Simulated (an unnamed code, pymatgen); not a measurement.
**From a powder pattern to the unit cell**

A single-phase powder gives the lines below with neutrons of λ = 1.225 Å. It contains Pd, Y and Al.

Simulated with pymatgen: kinematic powder neutron diffraction, constant wavelength, bound coherent scattering lengths of natural elements, Lorentz factor 1/(sin² θ cos θ), nuclear scattering alone; isotropic B of 1 Å² (Pd), 1.03 Å² (Y) and 1.4 Å² (Al). Listed are lines of intensity 0.1 or more between 10° and 45°, the first 20.

2θ in degrees (relative intensity): 15.228 (7.6), 16.705 (1.3), 17.525 (1.0), 19.125 (2.7), 19.908 (17), 22.927 (1.1), 23.296 (18), 24.303 (44), 26.642 (100), 29.004 (37), 30.733 (1.0), 30.827 (20), 31.519 (66), 32.864 (45), 33.779 (0.6), 35.478 (39), 35.596 (16), 36.288 (7.3), 36.335 (0.5), 36.404 (2.7)

Q: What are the crystal system, the lattice parameters and the possible space groups?

The lines index on orthorhombic axes, where 1/d² = h²/a² + k²/b² + l²/c². Least squares over the listed lines gives 1/a² = 0.053323, 1/b² = 0.002925 and 1/c² = 0.061861 Å⁻².

```
2θ (°)  1/d² obs  hkl  1/d² calc
15.228   0.04680  040    0.04679
16.705   0.05625  110    0.05625
17.525   0.06186  001    0.06186
19.125   0.07356  021    0.07356
19.908   0.07965  130    0.07965
22.927   0.10529  060    0.10529
23.296   0.10866  041    0.10866
24.303   0.11811  111    0.11811
26.642   0.14151  131    0.14151
29.004   0.16715  061    0.16715
30.733   0.18718  080    0.18718
30.827   0.18830  151    0.18830
31.519   0.19663  170    0.19663
32.864   0.21330  200    0.21329
33.779   0.22499  220    0.22499
35.478   0.24745  002    0.24744
35.596   0.24904  081    0.24904
36.288   0.25849  171    0.25849
36.335   0.25914  022    0.25914
36.404   0.26009  240    0.26009
```

Cell: a = 4.3305 Å, b = 18.4911 Å, c = 4.0206 Å; volume 322.0 Å³. The axes may be named in another order, which changes the symbols below.

All indices obey h+k=2n, so the lattice is C-centred (C). The space group sets no further condition on zones or rows. Absences alone leave C222, Cmm2, C2mm, Cm2m and Cmmm; intensities must choose among them.

The lines alone don't give the cell's content. In the model, 4 formula units of YAl2Pd fill the cell, 20.1 Å³ a site, density 5.14 g/cm³.

Structure used (YAl2Pd, Cmmm (no. 65)):

| site | atom | x | y | z |
| --- | --- | --- | --- | --- |
| 4i | Pd | 1/2 | 0.4207 | 0 |
| 4j | Y | 1/2 | 0.1442 | 1/2 |
| 2b | Al | 1/2 | 0 | 0 |
| 2d | Al | 0 | 0 | 1/2 |
| 4i | Al | 1/2 | 0.2873 | 0 |

A made-up structure: cell and coordinates come from a PBE relaxation of a made-up starting structure.

Measured cost of the runs behind these results (YAl2Pd), all on 4 threads of Intel Xeon Platinum 8581C at 2.30GHz (Emerald Rapids), shared host:

| program | run | level | atoms | k-mesh | cutoff | wall time |
| --- | --- | --- | --- | --- | --- | --- |
| pymatgen | neutron powder pattern | – | – | – | – | 0.89 s |
| unnamed code | cell relaxation | PBE | 8 | 7×7×7 | 420 eV | 25 s |

[Logs are printed without paths, hosts, clocks, repeated set-up lines and the standing remarks that a program may print on its own settings, such as how far it seeks lower states.]

[A formula made up here can match a known compound.]
